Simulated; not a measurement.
Records of electronic-structure calculations.

```json
{"subject": "Phonons of InSnMo in the AlB2 type", "lattice_ang": [[4.9073, -0.0, 0.0], [-2.4537, 4.2499, 0.0], [0.0, 0.0, 2.8207]], "atoms": [["Mo", 0.0, 0.0, 0.0], ["Sn", 0.3333, 0.6667, 0.5], ["In", 0.6667, 0.3333, 0.5]], "method": "DFT PBEsol, scalar-relativistic, plane waves, PAW; PAW set soft_1", "program": "unnamed code", "settings_of_one_run": "cutoff 420 eV, 6×6×8 k-mesh, Methfessel-Paxton occupations, smearing width 0.2 eV, 3×3×2 q-mesh, PAW set soft 1", "cost": "7 runs, 6.6 min in all on 4 threads of Intel Xeon Platinum 8488C (Sapphire Rapids), shared host (the runs of this entry)", "notes": "The structure was built from a prototype and need not be the compound’s stable phase. The program’s warnings: vibrations at or below zero. The structure is a hand-built model. The structure was built by hand as an ordered model, and its stability against other phases was not tested.", "results": {"phonon_run_of_the_rows_without_a_label_of_their_own": "PBEsol, q 3×3×2, k 6×6×8", "softest_mode_on_the_q_mesh": "-60.8 cm⁻¹ at q = (0.333, 0.333, 0)", "highest_frequency_solved_or_plainly_interpolated": "217 cm⁻¹"}}
```

[Logs are printed without paths, hosts, clocks, repeated set-up lines and the standing remarks that a program may print on its own settings, such as how far it seeks lower states.]

[Hosts, paths, dates, database ids (printed as entryN), source tags and the programs' standing remarks are cut or masked in the printed files.]
